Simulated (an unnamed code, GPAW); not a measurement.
# A 4-layer slab of V(100): converging a work function

How do cutoff, mesh, smearing and the dipole layer change the work function of a 4-layer slab of V(100)?

Main program and level: GPAW 26.7.0 and the unnamed code; unnamed-code plane waves; slab in vacuum with a dipole correction, relaxation, in the first sound run; inputs show where later runs differ.

Most raw output is cut from this account.

## 1. The starting structure

The cell holds 4 atoms: 4 V. Its edges and angles: a = 3.020 Å, b = 3.020 Å, c = 22.530 Å, α = 90.0°, β = 90.0°, γ = 90.0°. Vacuum lies along c.

## 2. Relaxation

Forces are removed first; all later runs use this geometry. The lowest 2 atoms are held at bulk positions and keep their forces.

input.yaml

```yaml
crystal:
  lattice:
    - [3.02, 0.0, 0.0]
    - [0.0, 3.02, 0.0]
    - [0.0, 0.0, 22.53]
  atoms:
    - { symbol: V, position: [0.5, 0.5, 0.3994673768] }
    - { symbol: V, position: [0.0, 0.0, 0.4664891256] }
    - { symbol: V, position: [0.5, 0.5, 0.5335108744] }
    - { symbol: V, position: [0.0, 0.0, 0.6005326232] }
kpoints:
  mp_grid: { grid: [10, 10, 1] }
hamiltonian:
  xc: pbe
scf:
  occupations: { method: fermi_dirac, width: 0.1 }
efield:
  axis: 3
  dipole_correction: true
  ramp_width: 0.05
relax:
  f_tol: 0.02
  max_steps: 60
  constraints: [{ sites: [0, 1] }]
output:
  write_potential: true
  write_density: true
  volumetric_format: npy
```

Run with:

```
$ dft run input.yaml --threads 4 --pin off --max-ram 8192MiB --backend cpu --events-out ev --progress --plain --runs-dir out
```

Wall time 12 s (4 threads of Arm Neoverse V1, shared host); peak memory 0.52 GiB; 45 s of CPU time.

This run has no spin polarisation, although V can carry a moment.

The steps of the relaxation:

```csv
step,energy less that of the first step (eV),largest force component (eV/Å)
1,0.0000,0.8929
2,-0.0897,0.2452
3,-0.0936,0.0373
4,-0.0937,0.0016
```

Forces are held to the 8 operations that the run works with; a distortion that breaks them can't arise in this run.

The atoms that moved most (Å):

```csv
atom,dx,dy,dz,length
V4,0.000,0.000,-0.210,0.210
V3,0.000,0.000,-0.041,0.041
```

Final coordinates:

```xyz
4
Lattice="3.0200 0.0000 0.0000 0.0000 3.0200 0.0000 0.0000 0.0000 22.5300" Properties=species:S:1:pos:R:3
V     1.5100    1.5100    9.0000
V     0.0000    0.0000   10.5100
V     1.5100    1.5100   11.9791
V     0.0000    0.0000   13.3197
```

This step gave:

* free energy: -11646.6994 eV
* smearing term TS: 0.2466 eV
* symmetry operations: 8
* upper work function: 3.751 eV
* lower work function: 3.860 eV
* dipole along the normal: 0.005533 e·Å
* dipole field: 0.004872 V/Å
* vacuum level above: 5.516 eV
* vacuum level below: 5.625 eV

Table of electrostatic potential energy of an electron (with the applied field's), less the Fermi level, planar mean by z:

```csv
z (Å),"electrostatic potential energy of an electron (with the applied field's), less the Fermi level, planar mean (eV)"
0,3.81
1,3.86
2,3.86
3,3.86
4,3.86
5,3.85
6,3.80
7,3.38
8,0.114
9,-8.72
10,-7.41
11,-7.98
12,-8.82
13,-9.29
14,-3.85
15,2.89
16,3.65
17,3.74
18,3.75
19,3.75
20,3.75
21,3.75
22,3.76
```

The valence density, planar mean oscillates, so the rows of the table below give means over windows of 1.41 Å about each position, cut where the curve ends. Its maxima inside the range that stand out by 2 % of the span (Å: e/Å³): 9.0: 1.49, 10.6: 1.50, 12.0: 1.53, 13.4: 1.49. Its minima: 9.7: 0.431, 11.3: 0.453, 12.7: 0.582.

Table of valence density, planar mean by z; means over each step:

z (Å), valence density, planar mean (e/Å³) and a bar:
```
     3.52       0.00 
     4.93       0.00 
     6.34       0.00 
     7.75       0.10 ###
     9.16       0.94 ############################
    10.57       0.99 #############################
    11.98       1.02 ##############################
    13.39       0.94 ############################
    14.80       0.05 #
    16.21       0.00 
    17.62       0.00
```

The relaxation lowered the energy of the cell by 0.0937 eV.

## 3. Plane waves, PBE

With the geometry fixed, the planar mean of the potential gives the vacuum level on each side.

This step: GPAW, PAW setups; slab in vacuum (GPAW 26.7.0).

run.py

```python
import json
import numpy as np
from ase import Atoms
from gpaw import GPAW, PW

slab = Atoms(
    ['V', 'V', 'V', 'V'],
    positions=[
        [1.51000, 1.51000, 9.00000],
        [0.00000, 0.00000, 10.51000],
        [1.51000, 1.51000, 11.97909],
        [-0.00000, -0.00000, 13.31972]],
    cell=[[3.02, 0.0, 0.0], [0.0, 3.02, 0.0], [0.0, 0.0, 22.53]],
    pbc=[True, True, False])

slab.calc = GPAW(mode=PW(400), xc='PBE', kpts={'size': (10, 10, 1), 'gamma': True},
                 occupations={'name': 'fermi-dirac', 'width': 0.1}, nbands='140%',
                 convergence={'density': 1e-05}, maxiter=200,
                 poissonsolver={'dipolelayer': 'xy'},
                 symmetry={'tolerance': 1e-3}, txt='slab.txt')
result = {}
energy = slab.get_potential_energy()
fermi = slab.calc.get_fermi_level()
v = slab.calc.get_electrostatic_potential().mean((0, 1)) - fermi
n = slab.calc.get_pseudo_density().mean((0, 1))
L = slab.cell[2, 2]
z = np.arange(len(v)) * L / len(v)
low, high = slab.positions[:, 2].min(), slab.positions[:, 2].max()
below, above = np.interp([low - 6.8, high + 6.8], z, v)
slopes = [np.interp(x, z, np.gradient(v, z)) for x in (low - 6.8, high + 6.8)]
eps = np.array([[slab.calc.get_eigenvalues(k, s) for k in range(len(slab.calc.get_ibz_k_points()))]
                for s in range(slab.calc.get_number_of_spins())]) - fermi
top, bottom = eps[eps < 0].max(), eps[eps > 0].min()
dipole = slab.get_dipole_moment()[2]
print(f'energy {energy:.4f} eV, Fermi level {fermi:.4f} eV, dipole {dipole:.5f} e A')
print(f'potential 6.8 A off the faces, from the Fermi level: lower {below:.4f} eV, upper {above:.4f} eV')
print(f'slope of the potential there: lower {slopes[0]:.5f}, upper {slopes[1]:.5f} eV/A')
print(f'nearest levels on the mesh: {top:.4f} and {bottom:.4f} eV')
print('magnetic moment', round(slab.get_magnetic_moment(), 3))
result.update(energy=energy, fermi=fermi, dipole=dipole, below=below, above=above, slopes=slopes, edges=[top, bottom],
              z=z.tolist(), v=v.tolist(), n=n.tolist(), positions=slab.positions.tolist(),
              forces=slab.get_forces(apply_constraint=False).tolist(), moments=slab.get_magnetic_moments().tolist())
json.dump(result, open('result.json', 'w'))
```

Run with:

```
$ OMP_NUM_THREADS=1 OPENBLAS_NUM_THREADS=1 python run.py
```

Numbers from this step:

- dipole along the normal: 0.005451 e·Å
- levels nearest the Fermi level on the mesh: -0.04561, 0.006986 eV from the Fermi level
- lower work function: 3.859 eV

The electrostatic potential energy of an electron (without an applied field's), less the Fermi level, planar mean oscillates, so the rows of the table below give means over windows of 1 Å about each position, cut where the curve ends. Its maxima inside the range that stand out by 2 % of the span (Å: eV): 9.8: -5.61, 11.3: -6.16, 12.7: -7.97. Its minima: 9.0: -13.7, 10.5: -13.6, 12.0: -13.7, 13.3: -13.9.

Table of electrostatic potential energy of an electron (without an applied field's), less the Fermi level, planar mean by z; means over each step:

```csv
z (Å),"electrostatic potential energy of an electron (without an applied field's), less the Fermi level, planar mean (eV)"
0,3.84
1,3.86
2,3.86
3,3.86
4,3.86
5,3.85
6,3.79
7,3.29
8,-0.512
9,-10.9
10,-8.57
11,-9.07
12,-11.4
13,-11.0
14,-4.03
15,2.73
16,3.63
17,3.74
18,3.75
19,3.75
20,3.75
21,3.75
22,3.76
```

The pseudo valence density, planar mean by z:

```csv
z (Å),"pseudo valence density, planar mean (e/Å³)"
0.00,0
0.64,0
1.29,0
1.72,0
2.36,0
3.00,2.5e-6
3.65,9.9e-6
4.29,3.9e-5
4.72,9.7e-5
5.36,3.8e-4
6.01,0.00147
6.65,0.00559
7.30,0.0201
7.94,0.0739
8.37,0.276
9.01,1.68
9.66,0.419
10.30,1.34
10.94,0.711
11.37,0.468
12.02,1.71
12.66,0.513
13.30,1.70
13.95,0.284
14.38,0.0752
15.02,0.0196
15.66,0.00523
16.31,0.00134
16.95,3.4e-4
17.59,8.6e-5
18.02,3.5e-5
18.67,8.8e-6
19.31,2.3e-6
19.96,0
20.60,0
21.03,0
21.67,0
22.32,0
```

Force by atom:

```csv
atom,x (eV/Å),y (eV/Å),z (eV/Å),size
V1,0.000,0.000,0.690,0.690
V2,0.000,0.000,-0.770,0.770
V3,0.000,0.000,-0.013,0.013
V4,0.000,0.000,0.093,0.093
```

The potential is flat to 7.0e-5 eV/Å where it is read, so the vacuum is wide enough. The geometry is the other program's minimum; here the largest force on a free atom is 0.093 eV/Å.

## 4. Cutoff 200

The cutoff limits how sharply the smooth valence waves can vary, which tells mostly near the atoms.

Changes to run.py since step 3:

```diff
@@ -15,3 +15,3 @@
 
-slab.calc = GPAW(mode=PW(400), xc='PBE', kpts={'size': (10, 10, 1), 'gamma': True},
+slab.calc = GPAW(mode=PW(200), xc='PBE', kpts={'size': (10, 10, 1), 'gamma': True},
                  occupations={'name': 'fermi-dirac', 'width': 0.1}, nbands='140%',
```

The run finished. A setting was moved off its sound value on purpose, so it serves as a test and not as the result.

The fault put into the input: a cutoff under that of the base run: the energy of the cell lies 1.9 eV from the base value (ecut = 200).

Side by side:

```csv
quantity,this run,sound run,difference
dipole along the normal (e·Å),0.0050683,0.0054511,-3.8e-4
upper work function (eV),3.7703,3.7509,0.0194
lower work function (eV),3.8875,3.8586,0.0290
```

## 5. Cutoff 300

Changes to run.py since step 4:

```diff
@@ -15,3 +15,3 @@
 
-slab.calc = GPAW(mode=PW(200), xc='PBE', kpts={'size': (10, 10, 1), 'gamma': True},
+slab.calc = GPAW(mode=PW(300), xc='PBE', kpts={'size': (10, 10, 1), 'gamma': True},
                  occupations={'name': 'fermi-dirac', 'width': 0.1}, nbands='140%',
```

The run finished. A setting was moved off its sound value on purpose, so it serves as a test and not as the result.

The fault put into the input: a cutoff under that of the base run: the energy of the cell lies 0.32 eV from the base value (ecut = 300).

The two runs compared:

```csv
quantity,this run,sound run,difference
dipole along the normal (e·Å),0.0054717,0.0054511,2.1e-5
upper work function (eV),3.7559,3.7509,0.00493
lower work function (eV),3.8637,3.8586,0.00511
```

## 6. Cutoff 700: ecut = 700

Changes to run.py since step 5:

```diff
@@ -15,3 +15,3 @@
 
-slab.calc = GPAW(mode=PW(300), xc='PBE', kpts={'size': (10, 10, 1), 'gamma': True},
+slab.calc = GPAW(mode=PW(700), xc='PBE', kpts={'size': (10, 10, 1), 'gamma': True},
                  occupations={'name': 'fermi-dirac', 'width': 0.1}, nbands='140%',
```

This step gave:

```
dipole along the normal                    : 0.005425 e·Å
levels nearest the Fermi level on the mesh : -0.04526, 0.007127 eV from the Fermi level
upper work function                        : 3.750 eV
lower work function                        : 3.857 eV
```

The electrostatic potential energy of an electron (without an applied field's), less the Fermi level, planar mean oscillates, so the rows of the table below give means over windows of 0.5 Å about each position, cut where the curve ends. Its maxima inside the range that stand out by 2 % of the span (Å: eV): 9.74: -5.63, 11.27: -6.16, 12.63: -7.96. Its minima: 9.01: -13.7, 10.54: -13.6, 11.99: -13.7, 13.28: -13.9.

The electrostatic potential energy of an electron (without an applied field's), less the Fermi level, planar mean by z; means over each step:

```csv
z (Å),"electrostatic potential energy of an electron (without an applied field's), less the Fermi level, planar mean (eV)"
0.0,3.82
0.5,3.85
1.0,3.86
1.5,3.86
2.0,3.86
2.5,3.86
3.0,3.86
3.5,3.86
4.0,3.86
4.5,3.85
5.0,3.85
5.5,3.84
6.0,3.80
6.5,3.68
7.0,3.35
7.5,2.45
8.0,0.00213
8.5,-6.36
9.0,-12.8
9.5,-7.94
10.0,-7.62
10.5,-12.7
11.0,-8.27
11.5,-8.29
12.0,-13.0
12.5,-9.08
13.0,-11.2
13.5,-11.6
14.0,-3.37
14.5,1.22
15.0,2.85
15.5,3.44
16.0,3.64
16.5,3.71
17.0,3.74
17.5,3.75
18.0,3.75
18.5,3.75
19.0,3.75
19.5,3.75
20.0,3.75
20.5,3.75
21.0,3.75
21.5,3.75
22.0,3.75
```

The pseudo valence density, planar mean oscillates, so the rows of the table below give means over windows of 1.45 Å about each position, cut where the curve ends. Its maxima inside the range that stand out by 2 % of the span (Å: e/Å³): 9.0: 1.68, 10.5: 1.68, 11.9: 1.67, 13.4: 1.68. Its minima: 9.8: 0.409, 11.3: 0.417, 12.7: 0.525.

The pseudo valence density, planar mean by z; means over each step:

z (Å), pseudo valence density, planar mean (e/Å³) and a bar:
```
     3.62       0.00 
     5.07       0.00 
     6.52       0.01 
     7.97       0.20 ######
     9.42       0.93 ###########################
    10.87       0.97 ############################
    12.32       1.05 ##############################
    13.77       0.75 #####################
    15.22       0.02 #
    16.67       0.00 
    18.12       0.00
```

Force by atom:

```csv
atom,x (eV/Å),y (eV/Å),z (eV/Å),size
V1,0.000,0.000,0.693,0.693
V2,0.000,0.000,-0.768,0.768
V3,0.000,0.000,-0.016,0.016
V4,0.000,0.000,0.091,0.091
```

The upper face's work function is 3.750 eV, against 3.751 eV in the first plane-wave PBE run at this geometry.

## 7. K mesh 3×3

The mesh in the plane samples the bands: a metal's Fermi level needs it dense, and band edges must lie on it.

Changes to run.py since step 6:

```diff
@@ -15,3 +15,3 @@
 
-slab.calc = GPAW(mode=PW(700), xc='PBE', kpts={'size': (10, 10, 1), 'gamma': True},
+slab.calc = GPAW(mode=PW(400), xc='PBE', kpts={'size': (3, 3, 1), 'gamma': True},
                  occupations={'name': 'fermi-dirac', 'width': 0.1}, nbands='140%',
```

The run finished with changed settings (kpts = [3, 3]); it serves as a test.

The two runs compared:

```csv
quantity,this run,sound run,difference
dipole along the normal (e·Å),0.0046240,0.0054511,-8.3e-4
upper work function (eV),3.9317,3.7509,0.181
lower work function (eV),4.0229,3.8586,0.164
```

One result that differs is the upper work function, 3.93 eV against 3.75 eV.

## 8. K mesh 6×6

Changes to run.py since step 7:

```diff
@@ -15,3 +15,3 @@
 
-slab.calc = GPAW(mode=PW(400), xc='PBE', kpts={'size': (3, 3, 1), 'gamma': True},
+slab.calc = GPAW(mode=PW(400), xc='PBE', kpts={'size': (6, 6, 1), 'gamma': True},
                  occupations={'name': 'fermi-dirac', 'width': 0.1}, nbands='140%',
```

The run finished with changed settings (kpts = [6, 6]); it serves as a test.

Side by side:

```csv
quantity,this run,sound run,difference
dipole along the normal (e·Å),0.0046723,0.0054511,-7.8e-4
upper work function (eV),3.7383,3.7509,-0.0126
lower work function (eV),3.8305,3.8586,-0.0281
```

## 9. K mesh 15×15: kpts = [15, 15]

Changes to run.py since step 8:

```diff
@@ -15,3 +15,3 @@
 
-slab.calc = GPAW(mode=PW(400), xc='PBE', kpts={'size': (6, 6, 1), 'gamma': True},
+slab.calc = GPAW(mode=PW(400), xc='PBE', kpts={'size': (15, 15, 1), 'gamma': True},
                  occupations={'name': 'fermi-dirac', 'width': 0.1}, nbands='140%',
```

Numbers from this step:

```yaml
dipole_along_the_normal: 0.005406 e·Å
levels_nearest_the_fermi_level_on_the_mesh: -0.003838, 0.001086 eV from the Fermi level
upper_work_function: 3.752 eV
lower_work_function: 3.858 eV
```

The upper face's work function is 3.752 eV, against 3.751 eV in the first plane-wave PBE run at this geometry.

## 10. Scheme Fermi-Dirac, smearing 0.01

Smearing changes the occupations near the Fermi level, and with them the level itself. Smearing helps the SCF of a metal converge, but it blurs occupations at band edges near the Fermi level.

Changes to run.py since step 9:

```diff
@@ -15,4 +15,4 @@
 
-slab.calc = GPAW(mode=PW(400), xc='PBE', kpts={'size': (15, 15, 1), 'gamma': True},
-                 occupations={'name': 'fermi-dirac', 'width': 0.1}, nbands='140%',
+slab.calc = GPAW(mode=PW(400), xc='PBE', kpts={'size': (10, 10, 1), 'gamma': True},
+                 occupations={'name': 'fermi-dirac', 'width': 0.01}, nbands='140%',
                  convergence={'density': 1e-05}, maxiter=200,
```

This step gave:

| Property | Result |
| --- | --- |
| dipole along the normal | 0.008693 e·Å |
| levels nearest the Fermi level on the mesh | -0.001511, 0.002230 eV from the Fermi level |
| upper work function | 3.673 eV |
| lower work function | 3.844 eV |

(Continued in part 2 of 2.)

[Logs are printed without paths, hosts, clocks, repeated set-up lines and the standing remarks that a program may print on its own settings, such as how far it seeks lower states.]

[Hosts, paths, dates, database ids (printed as entryN), source tags and the programs' standing remarks are cut or masked in the printed files.]
